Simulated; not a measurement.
# Li2SbCN (built on the sites of a database entry of Li2CN2): following an unstable mode

Wanted: the energy along a soft mode of Li2SbCN (built on the sites of a database entry of Li2CN2) and the structure at the end.

Calculated with an electronic-structure code; DFT PBEsol, scalar-relativistic, plane waves, norm-conserving pseudopotentials.

Most raw output is cut from this account.

The structure was built from a prototype and need not be the compound's stable phase.

### 1. Set-up

It takes space group I4mm (No. 107, tetragonal). Conventional cell: a = 5.041 Å, b = 5.041 Å, c = 9.828 Å, α = 90.00°, β = 90.00°, γ = 90.00°. Nearest to Li lie 2 N at 2.64 Å and 2 Sb at 2.68 Å. Nearest to C lie 1 N at 1.19 Å and 1 Sb at 2.05 Å. Nearest to Sb lie 1 C at 2.05 Å. Nearest to N lie 1 C at 1.19 Å. Farther neighbours and most contacts between anions are not listed.

### 2. Zone-centre response

The cell comes from relaxations at this level that are not shown. The zone centre is the only wavevector solved here; it holds the modes that light can see, as far as symmetry allows. The response to a homogeneous field gives the Born charges and the dielectric tensor, and its change with displacement the Raman tensors.

Input file input.yaml:

```yaml
crystal:
  lattice:
    - [-2.5206446099, 2.5206446099, 4.9141274656]
    - [2.5206446099, -2.5206446099, 4.9141274656]
    - [2.5206446099, 2.5206446099, -4.9141274656]
  atoms:
    - { symbol: Li, position: [0.7627376927, 0.2627376927, 0.5] }
    - { symbol: Li, position: [0.2627376927, 0.7627376927, 0.5] }
    - { symbol: C, position: [-0.0377027011, -0.0377027011, 0.0] }
    - { symbol: Sb, position: [0.1710948237, 0.1710948237, 0.0] }
    - { symbol: "N", position: [0.8411324917, 0.8411324917, 0.0] }
kpoints:
  mp_grid: { grid: [8, 8, 8] }
hamiltonian:
  xc: pbesol
  pseudopotentials: { kind: nc }
scf:
  occupations: { method: fixed }
output:
  eigenvalues: true
phonons:
  method: dfpt
  dielectric: true
  rigid_motions: translations
  raman: true
```

On the command line:

```
$ dft run input.yaml --threads 4 --pin off --max-ram 14336MiB --backend cpu --events-out ev --progress --plain --runs-dir out
```

Elapsed: 26 min, on 4 threads of Arm Neoverse V1, shared host; peak memory 11 GiB; 1.7 h of CPU time.

Numbers from this step:

| Item | Value |
| --- | --- |
| gap on the k-mesh | 1.853 eV |
| volume per atom | 24.98 Å³ |
| sum-rule residual before enforcement | 3.04e-4 eV/Å² |
| miss of the charge sum rule | 0.002632 e |
| estimated error of the dielectric tensor | 0.01210 |
| estimated error of the Born charges | 0.01690 e |
| point group | 4mm |
| highest optical mode at the zone centre (no LO-TO term) | 1959 cm⁻¹ |
| lowest optical zone-centre mode | -229.4 cm⁻¹ |
| mean high-frequency dielectric constant | 3.545 |
| largest Born charge (third of the trace) | -1.570 e |
| top of the zone-centre spectrum with the field | 1992 cm⁻¹ |

Without the LO-TO term. Patterns of degenerate modes are one choice out of their space. Modes at Γ, with each element's share of the kinetic energy (negative means imaginary):

| mode | frequency (cm⁻¹) | symmetry | Li % | C % | Sb % | N % |
| --- | --- | --- | --- | --- | --- | --- |
| 1 | -229.4 | E | 78 | 2 | 0 | 20 |
| 2 | -229.4 | E | 78 | 2 | 0 | 20 |
| 3 | 0.0 | acoustic | 9 | 7 | 75 | 9 |
| 4 | 0.0 | acoustic | 9 | 7 | 75 | 9 |
| 5 | 0.0 | acoustic | 9 | 7 | 75 | 9 |
| 6 | 82.5 | E | 17 | 19 | 20 | 45 |
| 7 | 82.5 | E | 17 | 19 | 20 | 45 |
| 8 | 193.6 | B1 | 100 | 0 | 0 | 0 |
| 9 | 210.3 | A1 | 91 | 0 | 9 | 0 |
| 10 | 355.1 | E | 8 | 68 | 0 | 24 |
| 11 | 355.1 | E | 8 | 68 | 0 | 24 |
| 12 | 446.2 | A1 | 1 | 35 | 15 | 48 |
| 13 | 446.5 | E | 89 | 4 | 5 | 2 |
| 14 | 446.5 | E | 89 | 4 | 5 | 2 |
| 15 | 1959.0 | A1 | 0 | 57 | 0 | 43 |

Displacements in mode 1 (-229.4 cm⁻¹), the largest set to 1:
```
Li1  0.00  0.01  0.00
Li2  0.00  1.00  0.00
C3   0.00 -0.12  0.00
Sb4  0.00  0.00  0.00
N5   0.00 -0.36  0.00
```

Displacements in mode 14 (446.5 cm⁻¹), the largest set to 1:
```
Li1  0.00  1.00  0.00
Li2  0.00 -0.07  0.00
C3   0.00  0.16  0.00
Sb4  0.00 -0.06  0.00
N5   0.00 -0.12  0.00
```

Before it was imposed, the acoustic sum rule was missed by 3.0e-4 eV/Å² and the charge sum rule by 0.0026 e. Small misses are needed for a sound result but don't prove that mesh and cutoff are converged. The lowest optical mode is imaginary, 229.4i cm⁻¹, so the energy falls along it.

### 3. The mode frozen in, largest atomic shift 0 Å

The mode followed lies at Γ with frequency 229.4i cm⁻¹ and is 2-fold degenerate, the softest among the wavevectors solved. At small amplitude the distorted cell has space group no. 8 by a symmetry search on the positions. The undistorted cell that holds it gives the zero of energy on the same k mesh.

Edit input.yaml of step 2 so:

```diff
@@ -8,3 +8,3 @@
     - { symbol: Li, position: [0.2627376927, 0.7627376927, 0.5] }
-    - { symbol: C, position: [-0.0377027011, -0.0377027011, 0.0] }
+    - { symbol: C, position: [0.9622972989, 0.9622972989, 0.0] }
     - { symbol: Sb, position: [0.1710948237, 0.1710948237, 0.0] }
@@ -17,9 +17,6 @@
 scf:
-  occupations: { method: fixed }
+  occupations: { method: gaussian, width: 0.02 }
 output:
+  forces: true
+  stress: true
   eigenvalues: true
-phonons:
-  method: dfpt
-  dielectric: true
-  rigid_motions: translations
-  raman: true
```

The job ended after 16 s (4 threads; peak memory 0.95 GiB).

This step gave:

| Property | Result |
| --- | --- |
| pressure | 0.001179 GPa |
| energy from the undistorted cell | 0 meV/atom |

At this level the gap is 1.85 eV on the k-mesh of the self-consistent run, which can miss the band edges.

### 4. The mode frozen in, largest atomic shift 0.45 Å

The atoms are moved along the unstable eigenvector, the largest shift by 0.45 Å, with the cell fixed.

input.yaml, the sections that differ from step 3:

```yaml
crystal:
  lattice:
    - [-2.5206446099, 2.5206446099, 4.9141274656]
    - [2.5206446099, -2.5206446099, 4.9141274656]
    - [2.5206446099, 2.5206446099, -4.9141274656]
  atoms:
    - { symbol: Li, position: [0.7635190193, 0.3519971542, 0.590040788] }
    - { symbol: Li, position: [0.3519971542, 0.7635190193, 0.590040788] }
    - { symbol: C, position: [0.9514929266, 0.9514929266, -0.0216087446] }
    - { symbol: Sb, position: [0.1707292889, 0.1707292889, -0.0007310696] }
    - { symbol: "N", position: [0.8089625598, 0.8089625598, -0.0643398639] }
# kpoints, hamiltonian, scf, output: as in step 3
```

Elapsed: 43 s, on 4 threads; peak memory 1.4 GiB; 2.8 min of CPU time.

This step gave:

| Quantity | Value |
| --- | --- |
| pressure | -0.07076 GPa |
| energy from the undistorted cell | -44.91 meV/atom |

The energy, extrapolated to zero smearing, is -44.91 meV/atom against the undistorted cell.

The run ends at a pressure of -0.07 GPa, with forces up to 0.94 eV/Å.

### 5. Energy along the mode, all amplitudes (two of the runs are shown above)

An imaginary frequency means negative curvature, so the energy should fall and then rise again as anharmonic terms take over.

This step gave:

| Property | Result |
| --- | --- |
| depth at the lowest point sampled | 44.91 meV/atom |
| largest atomic shift at that point | 0.45 Å |

Table of energy from the parent by largest atomic shift:

| largest atomic shift (Å) | energy from the parent (meV/atom) |
| --- | --- |
| 0.000 | 0 |
| 0.040 | -0.552 |
| 0.080 | -2.19 |
| 0.140 | -6.57 |
| 0.220 | -15.4 |
| 0.320 | -29.3 |
| 0.450 | -44.9 |
| 0.600 | -38.3 |

Displacement at unit largest shift by atom:

| atom | x (Å) | y (Å) | z (Å) | size |
| --- | --- | --- | --- | --- |
| Li1 | 1.00 | 0.01 | 0.00 | 1.00 |
| Li2 | 0.01 | 1.00 | 0.00 | 1.00 |
| C3 | -0.12 | -0.12 | 0.00 | 0.17 |
| Sb4 | 0.00 | 0.00 | 0.00 | 0.01 |
| N5 | -0.36 | -0.36 | 0.00 | 0.51 |

The lowest of the steps tried is at 0.45 Å, 44.9 meV/atom below the parent; the bottom of the well need not coincide with a step.

### 6. Relaxation from the frozen mode

Starting from the lowest point found, all atoms and the cell are let go, so that strain and other modes of the same symmetry can join in.

Edit input.yaml of step 4 so:

```diff
@@ -17,3 +17,3 @@
 scf:
-  occupations: { method: gaussian, width: 0.02 }
+  occupations: { method: fixed }
 output:
@@ -22 +22,6 @@
   eigenvalues: true
+relax:
+  adjacent_minimum: "off"
+  f_tol: 0.002
+  max_steps: 120
+  cell: { stress_tol: 0.03 }
```

Wall time 12 min (4 threads); peak memory 1.8 GiB.

The steps of the relaxation:

```
step  energy less that of the first step (eV)  largest force component (eV/Å)  pressure (GPa)  volume (Å³)
   1                                   0.0000                          0.9393           -0.07       124.89
   2                                  -0.1023                          0.6491           -0.04       130.33
   3                                  -0.1523                          0.2318           -0.34       137.73
   4                                  -0.1685                          0.1427           -0.03       135.28
   5                                  -0.1805                          0.4995           -0.50       136.80
   6                                  -0.1842                          0.6035            0.36       135.40
   7                                  -0.1872                          0.0541            0.02       135.25
   8                                  -0.1877                          0.0105            0.02       136.04
   9                                  -0.1878                          0.0086            0.00       136.17
  10                                  -0.1878                          0.0055            0.00       136.30
  11                                  -0.1878                          0.0014            0.00       136.38
 12*                                  -0.1904                          0.0014            0.06       136.38
  13                                  -0.1904                          0.0030            0.02       136.70
  14                                  -0.1904                          0.0010            0.00       136.93
 15*                                  -0.1905                          0.0010            0.00       136.93
```

Relaxation steps marked * repeat the geometry before them on a plane-wave basis chosen anew for their cell, so energy and pressure can jump there.

The run keeps the 2 symmetry operations that it works with, so distortions that break them were not tested.

```csv
cell as run,before,after,change
a (Å),6.071,6.217,+2.4 %
b (Å),6.071,6.217,+2.4 %
c (Å),6.071,6.147,+1.3 %
α (°),130.94,129.75,-0.9 %
β (°),130.94,129.75,-0.9 %
γ (°),71.91,73.90,+2.8 %
volume (Å³/atom),24.98,27.39,+9.6 %
```

The atoms that moved most (Å, as changes of fractional coordinates times the final cell):

```
atom      dx      dy      dz  length
  N5  -0.218  -0.218   0.201   0.368
 Li1   0.262   0.065  -0.232   0.355
 Li2   0.065   0.262  -0.232   0.355
  C3  -0.151  -0.151   0.153   0.263
 Sb4   0.042   0.042   0.108   0.123
```

The relaxed structure:

```
Li C Sb N
1.0
    -2.61847    2.66624    4.96788
     2.66624   -2.61847    4.96788
     2.58401    2.58401   -4.94338
Li C Sb N
2 1 1 1
Direct
  0.75295 0.37870 0.65309
  0.37870 0.75295 0.65309
  0.93793 0.93793 0.92011
  0.18956 0.18956 0.01525
  0.78755 0.78755 0.85187
```

This step gave:

| Quantity | Value |
| --- | --- |
| pressure | 4.21e-4 GPa |
| gap on the k-mesh | 2.261 eV |
| volume per atom | 27.39 Å³ |

The distorted start has space group Cm; the relaxation ends in Cm.

### 7. The new phase in its own primitive cell

The relaxed structure is symmetrised, reduced to its primitive cell and relaxed tightly, as its phonons need.

Input file input.yaml:

```yaml
crystal:
  lattice:
    - [3.688202763, -3.736859612, 0.0]
    - [3.688202763, 3.736859612, 0.0]
    - [-3.6214218271, 0.0, 4.9675479221]
  atoms:
    - { symbol: Li, position: [0.3786983509, 0.7529546459, 0.4785628665] }
    - { symbol: Li, position: [0.7529546459, 0.3786983509, 0.4785628665] }
    - { symbol: C, position: [0.9379345183, 0.9379345183, 0.9557630331] }
    - { symbol: Sb, position: [0.1895618693, 0.1895618693, 0.3638731219] }
    - { symbol: "N", position: [0.7875515644, 0.7875515644, 0.7232381117] }
kpoints:
  mp_grid: { grid: [6, 6, 6] }
hamiltonian:
  xc: pbesol
  pseudopotentials: { kind: nc }
scf:
  occupations: { method: fixed }
output:
  forces: true
  stress: true
  eigenvalues: true
relax:
  adjacent_minimum: "off"
  f_tol: 0.001
  max_steps: 60
  cell: { stress_tol: 0.01 }
```

Run time: 94 s. Hardware: 4 threads; peak memory 1.1 GiB.

Little changed from the start: no atom moved by 0.005 Å and no cell edge by 0.1 %.

This step gave:

```yaml
pressure: 9.58e-4 GPa
gap_on_the_k_mesh: 2.253 eV
direct_gap_on_mesh: 2.346 eV
```

The largest force component left is 0.31 meV/Å and the pressure is 0.001 GPa, within the tolerances set. The cell now holds 27.39 Å³/atom.

### 8. What came out

| Property | Result |
| --- | --- |
| unstable mode of the parent | q = (0, 0, 0), 229i cm⁻¹ |
| depth at the lowest point sampled | 44.9 meV/atom |
| largest atomic shift at that point | 0.45 Å |
| space group reached (within 0.01 Å) | Cm |
| energy gained over the parent (first relaxation, on the mesh of the frozen mode) | 83.0 meV/atom |
| volume per atom, phase reached | 27.4 Å³ |
| gap on the k-mesh, phase reached | 2.25 eV |

In words: Along this mode the structure falls into Cm, 83.0 meV/atom below the parent. At the parent's cell the well is 44.91 meV/atom deep on the steps tried, with its lowest point at a shift of 0.45 Å. Relaxing atoms and cell changes the gain by +38.09 meV/atom against the lowest step (energies at zero smearing). The modes of the phase reached were not computed on this path. Each path keeps the symmetry of its pattern, so a lower phase may lie along a pattern not tried. Spin-orbit coupling is left out, which can matter for the heavy elements here. The starting cell was built on a prototype and not taken from a measurement, so the phase need not exist.

[Logs are printed without paths, hosts, clocks, repeated set-up lines and the standing remarks that a program may print on its own settings, such as how far it seeks lower states.]

[Hosts, paths, dates, database ids (printed as entryN), source tags and the programs' standing remarks are cut or masked in the printed files.]
